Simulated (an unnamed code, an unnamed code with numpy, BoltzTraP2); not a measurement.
# YSb (invented, zincblende type): deformation potentials from strained cells

Wanted: volume and shear deformation potentials of YSb (invented, zincblende type), with elastic constants from the same runs. The cell was relaxed beforehand at this level; its volume lies 25.5 % under that of the starting entry.

Calculated with the unnamed code; DFT PBE, scalar-relativistic, plane waves, PAW.

Report form: the programs' logs are mostly left out.

### 1. Starting point

It takes space group F-43m (No. 216, cubic). Conventional cell: a = 6.952 Å, b = 6.952 Å, c = 6.952 Å, α = 90.00°, β = 90.00°, γ = 90.00°. Nearest to Y lie 4 Sb at 3.01 Å. Nearest to Sb lie 4 Y at 3.01 Å. Farther neighbours are not listed.

### 2. Tighter thresholds

The runs that follow take small differences, which need a base closer to rest than an ordinary relaxation gives.

input.yaml reads:

```yaml
crystal:
  lattice:
    - [0.0, 3.4758949548, 3.4758949548]
    - [3.4758949548, 0.0, 3.4758949548]
    - [3.4758949548, 3.4758949548, 0.0]
  atoms:
    - { symbol: "Y", position: [0.0, 0.0, 0.0] }
    - { symbol: Sb, position: [0.75, 0.75, 0.75] }
kpoints:
  mp_grid: { grid: [8, 8, 8] }
hamiltonian:
  xc: pbe
scf:
  occupations: { method: fixed }
output:
  forces: true
  stress: true
  eigenvalues: true
relax:
  adjacent_minimum: "off"
  f_tol: 0.001
  max_steps: 60
  cell: { stress_tol: 0.01 }
```

The run is started by

```sh
$ dft run input.yaml --threads 2 --pin off --max-ram 5120MiB --backend cpu --events-out ev --progress --plain --runs-dir out
```

Run time: 6.2 s. Hardware: 2 threads of Arm Neoverse V2, shared host; peak memory 0.39 GiB; 12 s of CPU time.

Little changed from the start: no atom moved by 0.005 Å and no cell edge by 0.1 %.

This step gave:

```
free energy                         : -10334.4359 eV
pressure                            : 0.004515 GPa
energy per atom                     : -5167.2180 eV
volume per atom                     : 41.98 Å³
VBM k                               : 0, -0.5, -0.5
CBM k                               : 0, -0.5, -0.5
gap on the ground-state mesh        : 1.464 eV
direct gap on the ground-state mesh : 1.464 eV
```

### 3. Effective masses

Central differences along 13 directions give the curvature at each extremum. Two step lengths are used, which the caption names.

input.yaml reads:

```yaml
crystal:
  lattice:
    - [0.0, 3.4754194175, 3.4754194175]
    - [3.4754194175, 0.0, 3.4754194175]
    - [3.4754194175, 3.4754194175, 0.0]
  atoms:
    - { symbol: "Y", position: [0.0, 0.0, 0.0] }
    - { symbol: Sb, position: [0.75, 0.75, 0.75] }
kpoints:
  mp_grid: { grid: [8, 8, 8] }
hamiltonian:
  xc: pbe
scf:
  occupations: { method: gaussian, width: 0.01 }
  n_extra_bands: 8
output:
  eigenvalues: true
  eigenstates:
    kpoints:
      - [0.0, -0.5, -0.5]
      - [0.0, -0.495574959, -0.495574959]
      - [0.004425041, -0.5, -0.495574959]
      - [0.004425041, -0.495574959, -0.5]
      - [0.003128977, -0.496871023, -0.493742046]
      - [-0.003128977, -0.496871023, -0.5]
      - [0.003128977, -0.493742046, -0.496871023]
      - [-0.003128977, -0.5, -0.496871023]
      [... 98 more points cut here ...]
checkpoint:
  read: start.run
  write: ck
  compress: false
  write_wavefunctions: false
  write_every: 100000
```

Elapsed: 8.3 s, on 2 threads; peak memory 0.37 GiB.

This step gave:

```yaml
gap: 1.464 eV
least_direct_gap_at_the_extrema: 1.464 eV
```

Principal masses from central differences at 0.008 and 0.03 1/Å; none where several bands meet, where no mass tensor could be fitted or where the gap at the point is too small for a parabola. Band extrema:

```
      band  point  k1    k2    k3  valleys in the zone  degeneracy  E - E_VBM (eV)  direct gap there (eV)  m1 (m_e)  m2 (m_e)  m3 (m_e)  DOS mass of one valley (m_e)  conductivity mass (m_e)  non-parabolicity (1/eV)
conduction      X   0  -0.5  -0.5                    3           1           1.464                  1.464      2.18      3.65      3.65                          3.07                     2.98                        -
   valence      X   0  -0.5  -0.5                    3           2               0                  1.464         -         -         -                             -                        -                        -
```

The refined gap is 1.464 eV, within a few meV of the value on the ground-state mesh. Spin–orbit coupling is left out, and with these heavy atoms it can move the edges and change the masses.

### 4. Strained cell: uniform, +0.5 %

Uniform scaling of the cell gives the volume potentials and the stiffness against it.

The cell differs from the one that the last finished run ended in (a 4.915 → 4.940 Å, b 4.915 → 4.940 Å, c 4.915 → 4.940 Å).

input.yaml reads:

```yaml
crystal:
  lattice:
    - [0.0, 3.4927965146, 3.4927965146]
    - [3.4927965146, 0.0, 3.4927965146]
    - [3.4927965146, 3.4927965146, 0.0]
  atoms:
    - { symbol: "Y", position: [0.0, 0.0, 0.0] }
    - { symbol: Sb, position: [0.75, 0.75, 0.75] }
kpoints:
  mp_grid: { grid: [6, 6, 6] }
hamiltonian:
  xc: pbe
scf:
  occupations: { method: gaussian, width: 0.01 }
  n_extra_bands: 7
output:
  forces: true
  stress: true
  eigenvalues: true
  eigenstates:
    kpoints:
      - [0.0, 0.5, 0.5]
      - [0.5, 0.0, 0.5]
      - [0.5, 0.5, 0.0]
      - [0.0, 0.5, 0.5]
      - [0.5, 0.0, 0.5]
      - [0.5, 0.5, 0.0]
  write_potential: true
  volumetric_format: npy
```

Elapsed: 1.9 s, on 2 threads; peak memory 0.35 GiB; 3.7 s of CPU time.

From the run's Fermi level; bands 1 to 13 are filled. Levels at the listed points:

```
 k1   k2   k3  band 11 (eV)  band 12 (eV)  band 13 (eV)  band 14 (eV)  band 15 (eV)  band 16 (eV)
  0  0.5  0.5        -2.528       -0.7391       -0.7391         0.739         1.879         2.572
0.5    0  0.5        -2.528       -0.7391       -0.7391         0.739         1.879         2.572
0.5  0.5    0        -2.528       -0.7391       -0.7391         0.739         1.879         2.572
  0  0.5  0.5        -2.528       -0.7391       -0.7391         0.739         1.879         2.572
0.5    0  0.5        -2.528       -0.7391       -0.7391         0.739         1.879         2.572
0.5  0.5    0        -2.528       -0.7391       -0.7391         0.739         1.879         2.572
```

The pressure is -0.54 GPa.

The run ends at a pressure of -0.54 GPa.

### 5. Strained cell: uniform, -0.5 %

The opposite sign, so that central differences cancel the even orders.

The cell differs from the one that the last finished run ended in (a 4.940 → 4.890 Å, b 4.940 → 4.890 Å, c 4.940 → 4.890 Å).

Changes to input.yaml since step 4:

```diff
@@ -2,5 +2,5 @@
   lattice:
-    - [0.0, 3.4927965146, 3.4927965146]
-    - [3.4927965146, 0.0, 3.4927965146]
-    - [3.4927965146, 3.4927965146, 0.0]
+    - [0.0, 3.4580423205, 3.4580423205]
+    - [3.4580423205, 0.0, 3.4580423205]
+    - [3.4580423205, 3.4580423205, 0.0]
   atoms:
```

Wall time 1.9 s (2 threads); peak memory 0.35 GiB.

From the run's Fermi level; bands 1 to 13 are filled. Levels at the listed points:

```
 k1   k2   k3  band 11 (eV)  band 12 (eV)  band 13 (eV)  band 14 (eV)  band 15 (eV)  band 16 (eV)
  0  0.5  0.5        -2.579       -0.7245       -0.7245        0.7244         1.948         2.646
0.5    0  0.5        -2.579       -0.7245       -0.7245        0.7244         1.948         2.646
0.5  0.5    0        -2.579       -0.7245       -0.7245        0.7244         1.948         2.646
  0  0.5  0.5        -2.579       -0.7245       -0.7245        0.7244         1.948         2.646
0.5    0  0.5        -2.579       -0.7245       -0.7245        0.7244         1.948         2.646
0.5  0.5    0        -2.579       -0.7245       -0.7245        0.7244         1.948         2.646
```

The pressure is 0.58 GPa.

The run ends at a pressure of 0.58 GPa.

### 6. Strained cell: along z, +0.5 %

A stretch along z lowers the symmetry: it can split degenerate edges and shift valleys on the z axis against those on x and y.

The cell differs from the one that the last finished run ended in (a 4.890 → 4.927 Å, b 4.890 → 4.927 Å, c 4.890 → 4.915 Å).

Changes to input.yaml since step 5:

```diff
@@ -2,5 +2,5 @@
   lattice:
-    - [0.0, 3.4580423205, 3.4580423205]
-    - [3.4580423205, 0.0, 3.4580423205]
-    - [3.4580423205, 3.4580423205, 0.0]
+    - [0.0, 3.4754194175, 3.4927965146]
+    - [3.4754194175, 0.0, 3.4927965146]
+    - [3.4754194175, 3.4754194175, 0.0]
   atoms:
```

Run time: 3.1 s. Hardware: 2 threads; peak memory 0.39 GiB.

From the run's Fermi level; bands 1 to 13 are filled. Levels at the listed points:

```
 k1   k2   k3  band 11 (eV)  band 12 (eV)  band 13 (eV)  band 14 (eV)  band 15 (eV)  band 16 (eV)
  0  0.5  0.5        -2.543        -0.746       -0.7387        0.7355           1.9         2.595
0.5    0  0.5        -2.543        -0.746       -0.7387        0.7355           1.9         2.595
0.5  0.5    0        -2.555       -0.7254       -0.7254        0.7254         1.898         2.596
  0  0.5  0.5        -2.543        -0.746       -0.7387        0.7355           1.9         2.595
0.5    0  0.5        -2.543        -0.746       -0.7387        0.7355           1.9         2.595
0.5  0.5    0        -2.555       -0.7254       -0.7254        0.7254         1.898         2.596
```

At this level the gap is 1.45 eV on the k-mesh of the self-consistent run, which can miss the band edges.

### 7. Strained cell: along z, -0.5 %

The cell differs from the one that the last finished run ended in (a 4.927 → 4.903 Å, b 4.927 → 4.903 Å, γ 59.8 → 60.2°).

Changes to input.yaml since step 6:

```diff
@@ -2,4 +2,4 @@
   lattice:
-    - [0.0, 3.4754194175, 3.4927965146]
-    - [3.4754194175, 0.0, 3.4927965146]
+    - [0.0, 3.4754194175, 3.4580423205]
+    - [3.4754194175, 0.0, 3.4580423205]
     - [3.4754194175, 3.4754194175, 0.0]
```

Elapsed: 3 s, on 2 threads; peak memory 0.38 GiB.

From the run's Fermi level; bands 1 to 13 are filled. Levels at the listed points:

```
 k1   k2   k3  band 11 (eV)  band 12 (eV)  band 13 (eV)  band 14 (eV)  band 15 (eV)  band 16 (eV)
  0  0.5  0.5        -2.569       -0.7305       -0.7232        0.7232         1.921         2.619
0.5    0  0.5        -2.569       -0.7305       -0.7232        0.7232         1.921         2.619
0.5  0.5    0        -2.556       -0.7438       -0.7438        0.7334         1.923         2.618
  0  0.5  0.5        -2.569       -0.7305       -0.7232        0.7232         1.921         2.619
0.5    0  0.5        -2.569       -0.7305       -0.7232        0.7232         1.921         2.619
0.5  0.5    0        -2.556       -0.7438       -0.7438        0.7334         1.923         2.618
```

The run ends at a pressure of 0.19 GPa.

### 8. Strained cell: shear along [111], +0.5 %

A shear along [111] gives the trigonal potential and C44. The ions follow it, since the sublattices can shift against each other.

The cell differs from the one that the last finished run ended in (a 4.903 → 4.940 Å, b 4.903 → 4.940 Å, c 4.915 → 4.940 Å, α 59.9 → 59.3°, β 59.9 → 59.3°, γ 60.2 → 59.3°).

input.yaml, the sections that differ from step 7:

```yaml
crystal:
  lattice:
    - [0.0347541942, 3.4927965146, 3.4927965146]
    - [3.4927965146, 0.0347541942, 3.4927965146]
    - [3.4927965146, 3.4927965146, 0.0347541942]
  atoms:
    - { symbol: "Y", position: [0.0, 0.0, 0.0] }
    - { symbol: Sb, position: [0.75, 0.75, 0.75] }
relax:
  adjacent_minimum: "off"
  f_tol: 0.002
  max_steps: 30
# kpoints, hamiltonian, scf, output: as in step 7
```

Run time: 9.7 s. Hardware: 2 threads; peak memory 0.4 GiB.

From the run's Fermi level; bands 1 to 13 are filled. Levels at the listed points:

```
 k1   k2   k3  band 11 (eV)  band 12 (eV)  band 13 (eV)  band 14 (eV)  band 15 (eV)  band 16 (eV)
  0  0.5  0.5        -2.567       -0.7745       -0.7182        0.7182         1.899         2.595
0.5    0  0.5        -2.567       -0.7745       -0.7182        0.7182         1.899         2.595
0.5  0.5    0        -2.567       -0.7745       -0.7182        0.7182         1.899         2.595
  0  0.5  0.5        -2.567       -0.7745       -0.7182        0.7182         1.899         2.595
0.5    0  0.5        -2.567       -0.7745       -0.7182        0.7182         1.899         2.595
0.5  0.5    0        -2.567       -0.7745       -0.7182        0.7182         1.899         2.595
```

The relaxation ends 0.9 meV an atom lower, with a largest force component of 4.9e-4 eV/Å.

### 9. Strained cell: shear along [111], -0.5 %

The same strain reversed: the difference of the two runs gives the linear term.

The cell differs from the one that the last finished run ended in (a 4.940 → 4.891 Å, b 4.940 → 4.891 Å, c 4.940 → 4.891 Å, α 59.3 → 60.7°, β 59.3 → 60.7°, γ 59.3 → 60.7°).

Changes to input.yaml since step 8:

```diff
@@ -2,5 +2,5 @@
   lattice:
-    - [0.0347541942, 3.4927965146, 3.4927965146]
-    - [3.4927965146, 0.0347541942, 3.4927965146]
-    - [3.4927965146, 3.4927965146, 0.0347541942]
+    - [-0.0347541942, 3.4580423205, 3.4580423205]
+    - [3.4580423205, -0.0347541942, 3.4580423205]
+    - [3.4580423205, 3.4580423205, -0.0347541942]
   atoms:
```

It took 9.3 s on 2 threads; peak memory 0.4 GiB.

From the run's Fermi level; bands 1 to 13 are filled. Levels at the listed points:

```
 k1   k2   k3  band 11 (eV)  band 12 (eV)  band 13 (eV)  band 14 (eV)  band 15 (eV)  band 16 (eV)
  0  0.5  0.5        -2.567       -0.7736       -0.7186        0.7186           1.9         2.595
0.5    0  0.5        -2.567       -0.7736       -0.7186        0.7186           1.9         2.595
0.5  0.5    0        -2.567       -0.7736       -0.7186        0.7186           1.9         2.595
  0  0.5  0.5        -2.567       -0.7736       -0.7186        0.7186           1.9         2.595
0.5    0  0.5        -2.567       -0.7736       -0.7186        0.7186           1.9         2.595
0.5  0.5    0        -2.567       -0.7736       -0.7186        0.7186           1.9         2.595
```

The relaxation ends 0.9 meV an atom lower, with a largest force component of 5.4e-4 eV/Å.

### 10. Deformation potentials

Levels of different cells share no zero. Differences between bands need none; single edges are taken against the potential at the nuclei and a deep semicore band.

This step: DFT PBE, scalar-relativistic, plane waves, PAW (unnamed code with numpy post-processing).

Numbers from this step:

```
bulk modulus                            : 37.5 GPa
conduction volume potential             : 4.067 eV, from the deepest semicore band
valence volume potential                : 3.096 eV, from the deepest semicore band
C11                                     : 40.2 GPa
C12                                     : 36.1 GPa
C44                                     : 5.8 GPa
Ξu of the X valleys                     : -2.033 eV, Herring-Vogt Xi_u of that conduction valley
volume deformation potential of the gap : 0.971 eV, dE_gap/dlnV
pressure coefficient of the gap         : -25.9 meV/GPa
```

Central differences at +-0.005; hydro per unit volume strain; trig: xy = yz = xz; mean over a degenerate set; potential at the nuclei: smooth potential under a Gaussian of 0.2 Å, mean over atoms; neither reference gives absolute potentials. Deformation, by row:

```
strain        band  point  kx (Å⁻¹)  ky (Å⁻¹)  kz (Å⁻¹)  dE/d(strain), from the electrostatic potential at the nuclei (eV)  the same from the deepest semicore band (eV)  lowest branch less the mean (eV)  highest branch less the mean (eV)
 hydro  conduction      X    -0.904         0         0                                                              2.763                                         4.067                                 -                                  -
 hydro     valence      X    -0.904         0         0                                                              1.792                                         3.096                                 0                                  0
    zz  conduction      X    -0.904         0         0                                                              3.467                                         4.747                                 -                                  -
    zz  conduction      X         0         0    -0.904                                                              1.434                                         2.714                                 -                                  -
    zz     valence      X    -0.904         0         0                                                              0.689                                         1.968                            -0.733                              0.733
    zz     valence      X         0         0    -0.904                                                              4.076                                         5.355                                 0                                  0
  trig  conduction      X    -0.904         0         0                                                             -0.014                                        -0.008                                 -                                  -
  trig     valence      X    -0.904         0         0                                                              0.001                                         0.007                            -5.568                              5.568
```

One per cent more volume, by uniform scaling, moves the gap of 1.46 eV by +10 meV.

### 11. Results

| Item | Value |
| --- | --- |
| bulk modulus | 37.5 GPa |
| conduction volume potential | 4.067 eV, from the deepest semicore band |
| valence volume potential | 3.096 eV, from the deepest semicore band |
| C11 | 40.2 GPa |
| C12 | 36.1 GPa |
| C44 | 5.8 GPa |
| Ξu of the X valleys | -2.033 eV, Herring-Vogt Xi_u of that conduction valley |
| volume deformation potential of the gap | 0.971 eV, dE_gap/dlnV |
| pressure coefficient of the gap | -25.9 meV/GPa |

What this shows: The gap changes by 0.97 eV per unit of uniform volume strain, and by -26 meV per GPa of hydrostatic pressure. Uniform shrinking of the cell narrows the gap. A stretch along a cube axis splits the equivalent conduction valleys, which repopulates them and changes the conductivity mass. Differences between bands need no reference. Shifts of a single edge depend on the reference, and neither one used here is absolute. Spin–orbit coupling is left out, which can shift and split bands of the heavier elements. The structure was built on a prototype and is not known to exist; its stability against other structures was not tested.

[Launcher and loader lines and one remark on files are left out of these logs.]

[Logs are printed without paths, hosts, clocks, repeated set-up lines and the standing remarks that a program may print on its own settings, such as how far it seeks lower states.]

[Hosts, paths, dates, database ids (printed as entryN), source tags and the programs' standing remarks are cut or masked in the printed files.]
